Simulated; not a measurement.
# Graphene with a substitutional Co in every 14 sites: bands and core levels, part 3 of 3

What would XPS and angle-resolved spectra of graphene with a substitutional Co in every 14 sites look like?

DFT, PBEsol, plane-wave PAW, default files, scalar-relativistic (the session's first sound run).

So far, work function, upper face (eV): step 2 (the plain sheet) 4.34; step 3 (relaxation) 3.54; step 4 (bands, DOS and potential) 3.54.

In doubt: the core-hole state may not be the lowest (step 5), which bears on core levels.

## 5. Core levels by total-energy differences

XPS shifts tell sites apart. Each chosen atom gets a core hole in a self-consistent pass of its own.

input.yaml reads:

```yaml
crystal:
  lattice:
    - [6.1675, 2.1364846711, 0.0]
    - [-4.934, 4.2729693423, 0.0]
    - [0.0, 0.0, 14.6085549507]
  atoms:
    - { symbol: Co_h, position: [0.809617618, 0.7628653206, 0.5463765733], spin: 2.0 }
    - { symbol: C, position: [0.1895565793, 0.2389293714, 0.474714359] }
    - { symbol: C_h, position: [0.4762244641, 0.0962093019, 0.4719968071] }
    - { symbol: C, position: [0.098247139, 0.6203145831, 0.4761730629], spin: 0.3 }
    - { symbol: C, position: [0.521909071, 0.9056135055, 0.4759721019], spin: 0.3 }
    - { symbol: C_h, position: [0.608154384, 0.5106154166, 0.4869025206], spin: 0.3 }
    - { symbol: C, position: [0.9055483836, 0.3828532147, 0.4747305864] }
    - { symbol: C, position: [0.9520759925, 0.1941532095, 0.4762105357], spin: 0.3 }
    - { symbol: C, position: [0.7586395714, 0.9642340708, 0.4869185519], spin: 0.3 }
    - { symbol: C, position: [0.3782598, 0.4741660325, 0.476202197], spin: 0.3 }
    - { symbol: C, position: [0.3334830613, 0.6668513799, 0.4747082871] }
    - { symbol: C_h, position: [0.2399254451, 0.0505135518, 0.4759676977], spin: 0.3 }
    - { symbol: C, position: [0.666772089, 0.3324993072, 0.4760028626], spin: 0.3 }
    - { symbol: C, position: [0.0618229844, 0.8137857585, 0.4868369897], spin: 0.3 }
magnetization:
  spin_polarized: true
kpoints:
  mp_grid: { grid: [12, 12, 1] }
scf:
  occupations: { method: fermi_dirac, width: 0.03 }
  n_extra_bands: 12
hamiltonian:
  xc: pbesol
  pseudopotentials: { kind: paw }
output:
  forces: true
  write_potential: true
  volumetric_format: []
  core_levels: { shells: { C_h: "1s", Co_h: "2p" }, counted_from: fermi_level }
efield:
  axis: 3
  dipole_correction: true
```

Run with:

```bash
> dft run input.yaml --threads 8 --pin off --max-ram 12288MiB --backend cpu --events-out ev --progress --plain --runs-dir out
```

Wall time 15 min (8 threads of Arm Neoverse N1, shared host); peak memory 3.3 GiB; 1.9 h of CPU time.

Levels are total-energy differences with one electron taken from the core. The electron goes to the Fermi level, so the difference is a binding energy from E_F. The hole's nearest image is 6.5 Å away.

```tsv
atom	region	shell	level (eV)	shift (eV)	potential at nucleus, shift (V)	j lines (eV)	doubts
Co1	centre	2p	780.54	-	+0.00	790.20 / 775.71	seeded moment not kept, stability check not made
C3	far	1s	281.91	+0.07	+0.09	-	seeded moment not kept, stability check not made
C6	centre	1s	281.06	-0.79	-0.09	-	seeded moment not kept, stability check not made
C12	next shell	1s	281.84	+0.00	+0.00	-	seeded moment not kept, stability check not made
```

Levels of p, d and f shells are means over their two j lines, weighted by degeneracy; the splitting comes from the atom's own solve. Shifts count from the last listed atom of each element. A higher potential at the nucleus binds core electrons more tightly, so that column is a rough initial-state shift.

The C 1s lines of the listed atoms alone (other atoms of the cell aren't counted), as Gaussians 0.3 eV wide, no depth weighting. The intensity by C 1s level; read off at these points:

```tsv
C 1s level (eV)	intensity (%)
280.40	0
280.60	0.0877
280.80	6.93
281.00	47.1
281.06	51.9
281.20	27.4
281.40	1.51
281.60	11.2
281.80	84.4
281.88	100.0
282.00	65.1
282.20	5.11
282.40	0.0389
282.60	0
```

The cell carries a net spin moment of 0.83 μB and an absolute one of 1.03 μB.

## 6. With LDA

This step: DFT, LDA, plane-wave PAW, default files, scalar-relativistic.

The run is repeated with LDA on the same cell, to see how much the levels hang on the functional.

input.yaml reads:

```yaml
crystal:
  lattice:
    - [6.1675, 2.1364846711, 0.0]
    - [-4.934, 4.2729693423, 0.0]
    - [0.0, 0.0, 14.6085549507]
  atoms:
    - { symbol: Co, position: [0.809617618, 0.7628653206, 0.5463765733], spin: 2.0 }
    - { symbol: C, position: [0.1895565793, 0.2389293714, 0.474714359] }
    - { symbol: C, position: [0.4762244641, 0.0962093019, 0.4719968071] }
    - { symbol: C, position: [0.098247139, 0.6203145831, 0.4761730629], spin: 0.3 }
    - { symbol: C, position: [0.521909071, 0.9056135055, 0.4759721019], spin: 0.3 }
    - { symbol: C, position: [0.608154384, 0.5106154166, 0.4869025206], spin: 0.3 }
    - { symbol: C, position: [0.9055483836, 0.3828532147, 0.4747305864] }
    - { symbol: C, position: [0.9520759925, 0.1941532095, 0.4762105357], spin: 0.3 }
    - { symbol: C, position: [0.7586395714, 0.9642340708, 0.4869185519], spin: 0.3 }
    - { symbol: C, position: [0.3782598, 0.4741660325, 0.476202197], spin: 0.3 }
    - { symbol: C, position: [0.3334830613, 0.6668513799, 0.4747082871] }
    - { symbol: C, position: [0.2399254451, 0.0505135518, 0.4759676977], spin: 0.3 }
    - { symbol: C, position: [0.666772089, 0.3324993072, 0.4760028626], spin: 0.3 }
    - { symbol: C, position: [0.0618229844, 0.8137857585, 0.4868369897], spin: 0.3 }
magnetization:
  spin_polarized: true
kpoints:
  mp_grid: { grid: [12, 12, 1] }
scf:
  occupations: { method: fermi_dirac, width: 0.03 }
  n_extra_bands: 12
hamiltonian:
  xc: lda
  pseudopotentials: { kind: paw }
output:
  forces: true
  write_potential: true
  volumetric_format: []
  eigenstates:
    kpoints:
      - [0.33333333, 0.33333333, 0.0]
      - [0.25, 0.3125, 0.0]
      - [0.16666667, 0.29166667, 0.0]
      - [0.08333333, 0.27083333, 0.0]
      - [0.0, 0.25, 0.0]
      - [-0.08333333, 0.22916667, 0.0]
      # [... 30 more points ...]
      - [0.375, 0.125, 0.0]
      - [0.35416667, 0.22916667, 0.0]
    e_range: [-10.0, 5.0]
    unfold: { supercell_matrix: [[3, 1, 0], [-1, 2, 0], [0, 0, 1]] }
efield:
  axis: 3
  dipole_correction: true
```

It took 5.6 min on 8 threads; peak memory 2.9 GiB; 43 min of CPU time.

Numbers from this step:

```yaml
free_energy: -8215.6956 eV
energy_at_zero_smearing: -8215.6900 eV
smearing_term_ts: 0.01110 eV
fermi_energy: -1.370 eV
magnetization: 0.7526 μB
absolute_magnetization: 0.8658 μB
work_function_upper_face: 3.853 eV
work_function_lower_face: 4.607 eV
```

A(k,E), total, spin up over k along the path and E. Zero: Fermi level.

Values in eV⁻¹, 12 rows by 16 columns, each cell a mean:
```
0.03 0.15 0.30 0.06 0.13 0.29 0.23 0.27 0.21 0.08 0.15 0.29 0.07 0.06 0.06 0.03
0.12 0.44 0.12 0.16 0.28 0.49 0.66 0.60 0.39 0.19 0.14 0.34 0.40 0.38 0.26 0.10
0.65 0.29 0.18 0.19 0.27 0.31 0.34 0.33 0.29 0.26 0.19 0.25 0.42 0.43 0.55 0.67
0.47 0.19 0.11 0.09 0.09 0.15 0.19 0.18 0.12 0.07 0.08 0.10 0.16 0.19 0.30 0.50
0.39 0.33 0.23 0.19 0.17 0.22 0.27 0.26 0.19 0.18 0.19 0.24 0.34 0.36 0.38 0.38
0.31 0.46 0.14 0.13 0.22 0.27 0.19 0.25 0.23 0.18 0.17 0.25 0.54 0.50 0.44 0.31
0.13 0.25 0.44 0.21 0.34 0.73 0.87 0.82 0.55 0.23 0.23 0.53 0.21 0.21 0.15 0.12
0.16 0.15 0.47 0.45 0.42 0.30 0.28 0.27 0.42 0.47 0.62 0.29 0.20 0.18 0.17 0.16
0.07 0.11 0.21 0.76 0.66 0.36 0.26 0.29 0.45 0.84 0.73 0.42 0.35 0.17 0.08 0.07
0.06 0.07 0.21 0.53 0.87 0.57 0.15 0.27 0.79 0.60 0.24 0.35 0.38 0.37 0.14 0.06
0.07 0.16 0.45 0.42 0.13 0.30 0.65 0.56 0.15 0.27 0.21 0.11 0.10 0.29 0.24 0.08
0.10 0.45 0.43 0.15 0.02 0.03 0.03 0.03 0.03 0.07 0.23 0.04 0.03 0.04 0.30 0.10
```
Columns: k along the path (Å⁻¹) from 0 to 4.02; rows upwards: E (eV) from -9.7 to 3.77.

Peaks of A(k,E) at the labelled points: for each region the eleven nearest the zero at most, each over 6 % of that point's highest, less those above the energy where the solved bands run out; weight and spread sum the levels within three half widths or 0.3 eV, so near peaks share levels. Peaks of the spectral function:

```tsv
point	weight on	E (eV)	A (1/eV)	weight near the peak	rms spread of levels (eV)
K	total	-2.74	0.453	0.222	0.147
K	total	-2.56	0.472	0.193	0.097
K	total	-1.96	1.146	0.547	0.089
K	total	-1.8	1.193	0.547	0.089
K	total	-1.1	1.322	0.76	0.154
K	total	-0.84	1.342	0.658	0.13
K	total	0.32	3.158	1.421	0.08
K	total	0.46	3.33	1.931	0.149
K	total	0.7	2.79	1.672	0.146
K	total	1.3	0.941	0.434	0.13
K	total	2.56	0.407	0.154	0.083
Γ	total	-3.14	5.715	2.318	0.074
Γ	total	-1.54	1.331	0.67	0.101
Γ	total	-1.36	1.33	0.67	0.101
Γ	total	-0.36	0.784	0.214	0
Γ	total	0	0.789	0.218	0
Γ	total	1.48	2.14	0.957	0.076
Γ	total	1.6	2.132	0.957	0.076
Γ	total	2.26	3.23	1.504	0.077
Γ	total	2.38	3.272	1.504	0.077
M	total	-2.7	2.222	0.957	0.066
M	total	-2.64	2.263	1.062	0.114
M	total	-2.1	0.9	0.502	0.171
M	total	-1.9	0.785	0.397	0.117
M	total	-1.16	1.649	0.756	0.105
M	total	-0.98	1.25	0.756	0.105
M	total	-0.24	0.699	0.362	0.12
M	total	0	0.755	0.362	0.12
M	total	1.1	1.742	0.794	0.099
M	total	1.42	1.074	0.393	0.091
M	total	2.06	2.076	0.887	0.075
```

From the Fermi level. The planar mean, electrostatic potential by z:

```tsv
z (Å)	planar mean, electrostatic potential (eV)
0.0	4.16
0.5	4.42
1.0	4.61
1.5	4.61
2.0	4.61
2.5	4.61
3.0	4.61
3.5	4.61
4.0	4.60
4.5	4.59
5.0	4.53
5.5	4.15
6.0	2.08
6.5	-9.82
7.0	-25.7
7.5	-10.4
8.0	-1.50
8.5	1.35
9.0	3.24
9.5	3.67
10.0	3.80
10.5	3.83
11.0	3.85
11.5	3.85
12.0	3.85
12.5	3.85
13.0	3.85
13.5	3.85
14.0	3.86
```

Levels are drawn here with a half width of 0.1 eV, so heights of A(k,E) don't compare between steps with other widths.

Side by side:

```tsv
quantity	this run	base run	difference
work function, upper face (eV)	3.8528	3.5381	0.315
work function, lower face (eV)	4.6068	4.3403	0.266
```

One result that differs is the work function, upper face, 3.85 eV against 3.54 eV.

The cell carries a net spin moment of 0.75 μB and an absolute one of 0.87 μB.

## 7. Results

| Property | Result |
| --- | --- |
| work function | 3.54 eV (other face 4.34 eV) |
| change from the clean face | -0.80 eV |
| Co 3d centre of the filled part above −10 eV, from the plotted curve, centre | -2.83 eV |
| C core shifts among the listed atoms, from the last listed one | -0.79 to +0.07 eV |

The Fermi level of graphene with a substitutional Co in every 14 sites lies 3.54 eV (other face 4.34 eV) below the vacuum, a change of -0.80 eV from the clean face. Core shifts: C -0.79 to +0.07 eV. Among the sites run, the most bound C 1s level is that of C3 (far), bonded to 3 C; the least bound, 0.86 eV shallower, that of C6 (centre), bonded to 2 C and 1 Co. That is the order that electronegative neighbours give as a rule, though screening of the hole enters too. At 21.2 eV the valence spectrum has its highest listed peaks within 10.8 eV at 1.4 eV (C 2p), 4.2 eV (C 2p) and 6.0 eV (C 2p). At 1486.7 eV the valence spectrum has its highest listed peaks within 20.9 eV at 1.4 eV (Co 3d) and 4.0 eV (Co 3d). The shell named is the one with most of the intensity, cross sections included, not always the one with most states there. In the main run, from 1486.7 eV towards hard X-rays the C 2s share grows by 23 points, as its cross section falls more slowly with photon energy than those of the shells it gains on. With LDA, the work function moves from 3.54 to 3.85 eV. The state is magnetic, reached from one typed start; no other magnetic start was tried.

[Logs are printed without paths, hosts, clocks, repeated set-up lines and the standing remarks that a program may print on its own settings, such as how far it seeks lower states.]

[Hosts, paths, dates, database ids (printed as entryN), source tags and the programs' standing remarks are cut or masked in the printed files.]

[Maps of the electrostatic potential energy from the program leave out the sawtooth potential of an applied field or a dipole correction, so their vacuum need not be flat; work functions include it.]
